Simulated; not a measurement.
# Zr2CCl2 MXene monolayer in a perpendicular field, part 2 of 2

What dipole does a perpendicular field induce in the Zr2CCl2 MXene monolayer? A positive field points along +c.

Plane-wave DFT, PBE-D3(BJ), built-in PAW (set soft_1); PAW set soft_1.

So far. Step 2 (Relaxation): The lattice constant a goes from 3.289 to 3.410 Å.

## Step 3: Atoms held, field 0

A sawtooth potential applies the field, turning back in the middle of the vacuum. With the dipole correction the typed value is the field outside the slab. The induced dipole is small, so the SCF threshold is tight.

The cell differs from the one that the last finished run ended in (c 43.233 → 23.975 Å).

File input.yaml:

```yaml
crystal:
  lattice:
    - [3.4101818485, 0.0, 0.0]
    - [-1.7050909243, 2.9533041123, 0.0]
    - [0.0, 0.0, 23.9753600939]
  atoms:
    - { symbol: Cl, position: [0.3333333333, 0.6666666667, 0.3753853942] }
    - { symbol: Zr, position: [0.6666666667, 0.3333333333, 0.4500877459] }
    - { symbol: C, position: [0.0, 0.0, 0.5] }
    - { symbol: Zr, position: [0.3333333333, 0.6666666667, 0.5499122541] }
    - { symbol: Cl, position: [0.6666666667, 0.3333333333, 0.6246146058] }
kpoints:
  mp_grid: { grid: [18, 18, 1] }
  band_path:
    path: [[0, 0, 0], [0.5, 0, 0], [0.33333333, 0.33333333, 0], [0, 0, 0]]
    npoints: 16
hamiltonian:
  xc: pbe
  dispersion: d3bj
  pseudopotentials: { kind: paw, paw: { folder: soft_1 } }
scf:
  occupations: { method: fermi_dirac, width: 0.02585 }
  convergence: { dr2_threshold: 1.0e-10 }
efield:
  axis: 3
  dipole_correction: true
  ramp_position: 0.97
  ramp_width: 0.06
  amplitude: 0
output:
  dos: { projected: true, e_range: [-6, 5] }
  write_potential: true
  write_density: true
  volumetric_format: npy
  elf: true
```

The run is started by

```bash
$ dft run input.yaml --threads 2 --pin off --max-ram 3072MiB --backend cpu --events-out ev --progress --plain --runs-dir out
```

Numbers of over 12 decimals in the logs are rounded to 6 here.

The log of the run:

```text
[...]
Crystal: 5 atoms, lattice volume = 241.463 Å³
Basis set: ecut = 420 eV, 4701 PW (Γ)
Bands: 26, of which v1, the nominal top of the filled ones, is band 21 counted from 1 (20 counted from 0)
Symmetry: 6 space group operations
k-points: 37 of 324 (time reversal used)
[...]
SCF iter   1: F=—  HF=-10791.071334 eV  |F-HF|=—  |Δ(HF+E_count)|=         —  Δρ=5.54e-2  dr2=2.04e1  ethr=3.10e-3  p=0.000 e·Å  D=1.36e-13 V/Å  ΔV_dip=-0.00 eV  dr2_dipole=3.18e-7  V_vac-E_F(+/−)=7.37/7.37 eV  ⟨swp⟩=9.1  Hψ=5672  notcnv=0
efield: sawtooth ramp at fractional position 0.9700 (set: `efield.ramp_position`, or a place that a band, a saddle search or an elastic batch's reference lends), width 0.0600; the density the first Hamiltonian is built on has a dipole p = 0.000 e·Å; the dipole correction subtracts the counter field D = 1.36e-13 V/Å, which shifts the + side's vacuum level by -0.00 eV against the − side's; the planar-averaged density in the ramp window peaks in size at 9.1e-7 e/Å³
[...]
SCF iter   2: F=—  HF=-10818.917048 eV  |F-HF|=—  |Δ(HF+E_count)|=    2.78e1  Δρ=1.36e-1  dr2=6.21e2  ethr=3.10e-3  p=-0.001 e·Å  D=-3.89e-4 V/Å  ΔV_dip=0.01 eV  dr2_dipole=2.28e-3  V_vac-E_F(+/−)=-2.07/-2.08 eV  ⟨swp⟩=13.6  Hψ=6736  notcnv=0  defer=29  recentre
[...]
SCF iter  16: F=-10786.654144 eV  HF=-10786.654144 eV  |F-HF|=7.28e-12  |Δ(HF+E_count)|=  1.82e-12  Δρ=5.26e-8  dr2=1.19e-11  ethr=1.00e-12  p=0.000 e·Å  D=2.03e-9 V/Å  ΔV_dip=-0.00 eV  dr2_dipole=3.22e-15  V_vac-E_F(+/−)=4.19/4.19 eV  ⟨swp⟩=10.7  Hψ=3974  notcnv=0
SCF 1 converged in 16 iterations: F = -10786.654144 eV  dr2 = 1.19e-11
[...]
NSCF: frozen V_eff on 49 k-points
efield: sawtooth ramp at fractional position 0.9700 (kept from the solve that this one continues, or follows in the run), width 0.0600; the density the first Hamiltonian is built on has a dipole p = 0.000 e·Å; the dipole correction subtracts the counter field D = 2.03e-9 V/Å, which shifts the + side's vacuum level by -0.00 eV against the − side's; the planar-averaged density in the ramp window peaks in size at 8.8e-7 e/Å³
WARN: The output density's exchange-correlation potential varies sharply where the density is thin. Do not read a vacuum level from v_tot or v_xc, or from such a field of the output density. On a cell that repeats whose density bears no net charge and no dipole along the vacuum's axis use v_es (v_loc + v_h of the components); under efield.dipole_correction with no amplitude use v_es + v_field, which holds any externa [...]
SCF converged after 16 iterations
Free energy (F): -10786.654144 eV
[...]
Internal energy: -10786.649713 eV  (E = F + TS)
E sigma→0 (E₀):  -10786.651928 eV
Entropy (-TS):   -0.004432 eV (-0.886 meV/atom)
Fermi energy:    1.587445 eV
Dipole field:    D = -0.000000 V/Å  (p = -0.000000 e·Å, saw-weighted, corrected)
Work function:   Φ+ = 4.1948 eV   Φ− = 4.1948 eV
Levels:          The Fermi level and band energies are counted from a zero that moves with the ramp; work functions are not
[...]
--- Band table (eV; the first three rows and the last of 37) ---
  k-point 0: bands = [... 17 lower, -2.1603, -1.1725, -1.1725, 1.5355, 1.5355, 2.0128, 3.7305, 3.7305, ... 1 higher]
  k-point 1: bands = [... 17 lower, -2.1088, -1.3033, -1.2079, 1.4455, 1.6031, 2.0386, 3.5743, 3.7366, ... 1 higher]
  k-point 2: bands = [... 17 lower, -2.0506, -1.5961, -1.2916, 1.1863, 1.7949, 2.1283, 3.4204, 3.7686, ... 1 higher]
  k-point 36: bands = [... 17 lower, -2.1820, -2.1820, -1.4678, 2.0581, 2.4765, 2.4765, 4.1477, 4.6271, ... 1 higher]
```

The job ended after 24 s (2 threads of Arm Neoverse V2, shared host; peak memory 0.57 GiB; 47 s of CPU time).

This step gave:

```
energy at zero smearing   : -10786.6519 eV
work function, upper face : 4.195 eV
dipole along the normal   : -9.00e-8 e·Å
```

Running mean over a fixed 2.5 Å (it still follows the layers) of the planar mean; the ramp of the sawtooth is left out. Table of electron's electrostatic potential energy less the Fermi level by z:

```csv
z (Å),electron's electrostatic potential energy less the Fermi level (eV)
3.0,4.19
3.5,4.19
4.0,4.19
4.5,4.19
5.0,4.19
5.5,4.19
6.0,4.18
6.5,4.12
7.0,3.77
7.5,2.27
8.0,-0.0155
8.5,-2.00
9.0,-4.10
9.5,-7.35
10.0,-9.54
10.5,-9.98
11.0,-10.5
11.5,-11.1
12.0,-11.3
12.5,-11.1
13.0,-10.4
13.5,-9.97
14.0,-9.49
14.5,-7.20
15.0,-3.97
15.5,-1.92
16.0,0.0978
16.5,2.37
17.0,3.81
17.5,4.13
18.0,4.18
18.5,4.19
19.0,4.19
19.5,4.19
20.0,4.19
20.5,4.19
21.0,4.19
```

The density of states has structure finer than the step of the table below, so its rows give means over 0.25 eV, whole bins alone (the curve runs from -6 to 1.83 eV). Peaks (eV: height): -5.920: 10.4, -5.530: 10.5, -5.450: 9.78, -4.590: 11.8, -4.540: 9.24, -3.600: 15.2, -3.080: 10.1.

Density of states against energy, zero at the Fermi level; means over each step:

```csv
energy (eV),density of states (states/eV a cell)
-5.75,5.31
-5.50,8.63
-5.25,2.70
-5.00,3.52
-4.75,5.10
-4.50,5.24
-4.25,1.47
-4.00,2.53
-3.75,4.12
-3.50,6.51
-3.25,4.99
-3.00,4.94
-2.75,0.408
-2.50,0
-2.25,0.129
-2.00,0.671
-1.75,0.791
-1.50,0.905
-1.25,1.03
-1.00,1.23
-0.75,1.42
-0.50,0.860
-0.25,0.570
0.00,1.37
0.25,1.64
0.50,1.47
0.75,1.57
1.00,1.24
1.25,1.12
1.50,1.15
```

Projected DOS per atom over height of the atomic layer and energy from the Fermi level. Layers: Cl Zr C Zr Cl from below.

Ten even steps from '0' (0.00 states/eV) to '9' (3.06 states/eV), each cell a mean:
```
02020
01010
01010
02020
02020
01010
01010
01010
01010
01010
00000
00000
00000
12721
03830
22622
10201
40004
71017
30003
91019
61016
```
Columns: height of the atomic layer (Å) from 9 to 15.0 (not evenly spaced); rows upwards: energy from the Fermi level (eV) from -5.96 to 1.78.

The electronic bands at the labelled points (eV, zero at the Fermi level):

```csv
point,band 18,band 19,band 20,band 21,band 22,band 23,band 24,band 25
Γ,-3.75,-2.76,-2.76,-0.05,-0.05,0.43,2.14,2.14
halfway,-3.59,-3.52,-3.00,-1.34,0.95,1.08,1.91,2.34
M,-4.03,-3.05,-2.83,-2.23,2.15,2.80,3.04,3.15
halfway,-3.96,-3.46,-3.05,-1.12,1.61,2.17,2.40,3.16
K,-3.77,-3.77,-3.06,0.47,0.89,0.89,2.56,3.04
halfway,-3.63,-3.50,-3.29,-0.79,-0.06,1.79,2.31,2.42
Γ,-3.75,-2.76,-2.76,-0.05,-0.05,0.43,2.14,2.14
```

Electrostatic potential energy in the ca plane at fractional y = 0.333, with atoms of Zr and Cl within 0.2 Å of it. With pseudopotentials it is smooth inside the atoms' cores, unlike the true potential.

Values in eV, 5 rows by 16 columns, each cell a mean:
```
  6   6   6   6   5   4  -6 -32 -11   0  -1 -19  -5   5   6   6
  6   6   6   6   6   4 -14 -42 -22   2  -2 -39 -19   5   6   6
  6   6   6   6   5   4  -6 -33 -12   1  -1 -21  -6   5   6   6
  6   6   6   6   5   1   0  -2   0  -6  -6   2   4   6   6   6
  6   6   6   6   5   1   0  -2   0  -6  -6   2   5   6   6   6
```
Columns run along c (16.0 Å, from fractional 0.14 to 0.81 of the cell; values clipped at the 3rd and 97th percentile), rows up along a (3.4 Å). Atoms in or near the plane, at fractional coordinates: Zr at (0.45, 0.67), Cl at (0.62, 0.67).

Valence density in the ca plane at fractional y = 0.333, with atoms of Zr and Cl within 0.2 Å of it. It is the smooth field of the valence electrons, not physical close to the nuclei.

Ten steps, logarithmic in the rise over the least value, from '0' (0.0 e/Å³) to '9' (4.1 e/Å³), each cell a mean:
```
00000000000000000123334577644443345666421000
00000000000000000012235899854333346787642000
00000000000000000011236999964333357767752000
00000000000000000011236999964333357777742000
00000000000000000122334788754333346777531000
00000000000000000234443455544444434555320000
00000000000000001245543333455555533332110000
00000000000000001245554333455555533222100000
00000000000000001234543344445455433443210000
```
Columns run along c (16.0 Å, from fractional 0.08 to 0.75 of the cell), rows up along a (3.4 Å). Atoms in or near the plane, at fractional coordinates: Zr at (0.45, 0.67), Cl at (0.62, 0.67).

ELF in the ca plane at fractional y = 0.333, with atoms of Zr and Cl within 0.2 Å of it. It is the smooth field of the valence electrons, not physical close to the nuclei.

Ten even steps from '0' (0.00) to '9' (0.89), each cell a mean:
```
00000000000000001245531365324321127999874100
00000000000000000001103888732331169889996310
00000000000000000000005833851332278627997410
00000000000000000000005866841332279758997310
00000000000000000123212688522321148999985200
00000000000000001467751133235321115888752000
00000000000000013688874112576322211232100000
00000000000000014689985213676323310110000000
00000000000000012578863111356322112566421000
```
Columns run along c (16.0 Å, from fractional 0.08 to 0.75 of the cell), rows up along a (3.4 Å). Atoms in or near the plane, at fractional coordinates: Zr at (0.45, 0.67), Cl at (0.62, 0.67).

The work function of the upper face is 4.19 eV.

## Step 4: Single point, field 0.1 V/Å

Edit input.yaml of step 3 so:

```diff
@@ -26,7 +26,6 @@
   dipole_correction: true
-  ramp_position: 0.97
-  ramp_width: 0.06
-  amplitude: 0
+  ramp_position: 0.9466
+  ramp_width: 0.1068
+  amplitude: 0.1
 output:
-  dos: { projected: true, e_range: [-6, 5] }
   write_potential: true
@@ -34,2 +33 @@
   volumetric_format: npy
-  elf: true
```

The log of the run:

```text
[...]
Crystal: 5 atoms, lattice volume = 241.463 Å³
Basis set: ecut = 420 eV, 4701 PW (Γ)
Bands: 26, of which v1, the nominal top of the filled ones, is band 21 counted from 1 (20 counted from 0)
Symmetry: 6 space group operations
k-points: 37 of 324 (time reversal used)
[...]
k-point 0: bands = [... 17 lower, -2.1604, -1.1726, -1.1726, 1.5352, 1.5352, 2.0124, 3.7302, 3.7302, ... 1 higher]
  k-point 1: bands = [... 17 lower, -2.1088, -1.3034, -1.2080, 1.4452, 1.6028, 2.0383, 3.5739, 3.7363, ... 1 higher]
  k-point 2: bands = [... 17 lower, -2.0506, -1.5963, -1.2917, 1.1861, 1.7946, 2.1279, 3.4197, 3.7683, ... 1 higher]
  k-point 36: bands = [... 17 lower, -2.1839, -2.1806, -1.4681, 2.0578, 2.4728, 2.4795, 4.1474, 4.6264, ... 1 higher]
[key lines of the parts left out:]
SCF converged after 15 iterations
Free energy (F): -10786.656144 eV
Fermi energy:    1.587139 eV
Dipole field:    D = 0.029964 V/Å  (p = 0.039984 e·Å, saw-weighted, corrected)
```

Run time: 23 s. Hardware: 2 threads; peak memory 0.55 GiB.

The dipole is 0.0400 e·Å.

## Step 5: Single point, field -0.1 V/Å

Edit input.yaml of step 4 so:

```diff
@@ -28,3 +28,3 @@
   ramp_width: 0.1068
-  amplitude: 0.1
+  amplitude: -0.1
 output:
```

The log of the run:

```text
[...]
Crystal: 5 atoms, lattice volume = 241.463 Å³
Basis set: ecut = 420 eV, 4701 PW (Γ)
Bands: 26, of which v1, the nominal top of the filled ones, is band 21 counted from 1 (20 counted from 0)
Symmetry: 6 space group operations
k-points: 37 of 324 (time reversal used)
[...]
k-point 0: bands = [... 17 lower, -2.1604, -1.1726, -1.1726, 1.5352, 1.5352, 2.0124, 3.7302, 3.7302, ... 1 higher]
  k-point 1: bands = [... 17 lower, -2.1088, -1.3034, -1.2080, 1.4452, 1.6028, 2.0382, 3.5739, 3.7363, ... 1 higher]
  k-point 2: bands = [... 17 lower, -2.0506, -1.5963, -1.2917, 1.1860, 1.7946, 2.1279, 3.4197, 3.7683, ... 1 higher]
  k-point 36: bands = [... 17 lower, -2.1839, -2.1806, -1.4681, 2.0578, 2.4728, 2.4795, 4.1474, 4.6264, ... 1 higher]
[key lines of the parts left out:]
SCF converged after 15 iterations
Free energy (F): -10786.656144 eV
Fermi energy:    1.587136 eV
Dipole field:    D = -0.029964 V/Å  (p = -0.039985 e·Å, saw-weighted, corrected)
```

It took 24 s on 2 threads; peak memory 0.55 GiB; 48 s of CPU time.

The dipole is -0.0400 e·Å.

## Step 6: Response, atoms held

This step: plane-wave DFT, PBE-D3(BJ), built-in PAW (set soft_1); response to a field along the normal, atoms held; PAW set soft_1.

The dipoles give the slope, and the difference of two potentials shows where the field is screened.

Numbers from this step:

```
equivalent conductor thickness p/(ε₀AE) : 7.184 Å
distance between the outer atoms        : 5.975 Å
```

Table of dipole of the cell by applied field:

```csv
applied field (V/Å),dipole of the cell (e·Å)
-0.1000,-0.0400
0.0000,-9.0e-8
0.1000,0.0400
```

Local field over the applied field, running mean. From the potentials at -0.1 and 0.1 V/Å; running mean over 2.5 Å. The local field over applied field by z:

```csv
z (Å),local field over applied field
4.5,1.000
5.0,0.999
5.5,0.995
6.0,0.984
6.5,0.952
7.0,0.871
7.5,0.732
8.0,0.562
8.5,0.395
9.0,0.263
9.5,0.176
10.0,0.127
10.5,0.101
11.0,0.0794
11.5,0.0454
12.0,0.0242
12.5,0.0472
13.0,0.0808
13.5,0.102
14.0,0.129
14.5,0.179
15.0,0.269
15.5,0.402
16.0,0.571
16.5,0.739
17.0,0.877
17.5,0.954
18.0,0.985
18.5,0.995
19.0,0.999
19.5,1.000
```

Electrons, planar mean, per unit field. Table of induced electron density by z:

```csv
z (Å),induced electron density (e/Å³ per V/Å)
4.5,1.5e-6
5.0,5.3e-6
5.5,1.9e-5
6.0,6.5e-5
6.5,2.1e-4
7.0,6.6e-4
7.5,0.00179
8.0,0.00352
8.5,0.00278
9.0,9.8e-4
9.5,-4.6e-4
10.0,-7.8e-4
10.5,0.00113
11.0,0.00101
11.5,1.7e-4
12.0,-3.2e-6
12.5,-1.8e-4
13.0,-0.00109
13.5,-0.00104
14.0,8.6e-4
14.5,3.7e-4
15.0,-0.00103
15.5,-0.00290
16.0,-0.00346
16.5,-0.00172
17.0,-6.2e-4
17.5,-2.0e-4
18.0,-6.1e-5
18.5,-1.7e-5
19.0,-5.0e-6
19.5,-1.4e-6
```

By hand: between -0.1 and 0.1 V/Å the dipole changes by 0.07997 e·Å, a slope of 0.3998 e·Å²/V. A perfect conductor of thickness t has p = ε₀AEt, so t = 180.95 × 0.3998 / 10.071 = 7.18 Å (e/ε₀ = 180.95 V·Å, A in Å²).

The induced dipole is that of a conductor 7.18 Å thick.

## Step 7: What came out

```yaml
gap_without_field: none
work_function_upper_face: 4.19 eV
equivalent_conductor_thickness_atoms_held: 7.18 Å
```

What this shows: The induced dipole equals that of a perfect conductor 7.18 Å thick, while the outer atoms lie 5.98 Å apart. There is no gap over 0.03 eV, with or without the field. The main runs have no spin polarisation; a magnetic state could lie lower and would change these results. Spin-orbit coupling is left out. The MXene's terminations sit over the metal atoms of its far layer; the site over carbon or nitrogen, which some compounds prefer, was not run.

[Logs are printed without paths, hosts, clocks, repeated set-up lines and the standing remarks that a program may print on its own settings, such as how far it seeks lower states.]

[Hosts, paths, dates, database ids (printed as entryN), source tags and the programs' standing remarks are cut or masked in the printed files.]

[Maps of the electrostatic potential energy from the program leave out the sawtooth potential of an applied field or a dipole correction, so their vacuum need not be flat; planar profiles and work functions include it.]

[The density of states shown here was stored with 400 of the rows of the run's finer table, so its peaks can read low, often by over a quarter, or be missed, and its means over a window can be off by a tenth or more.]
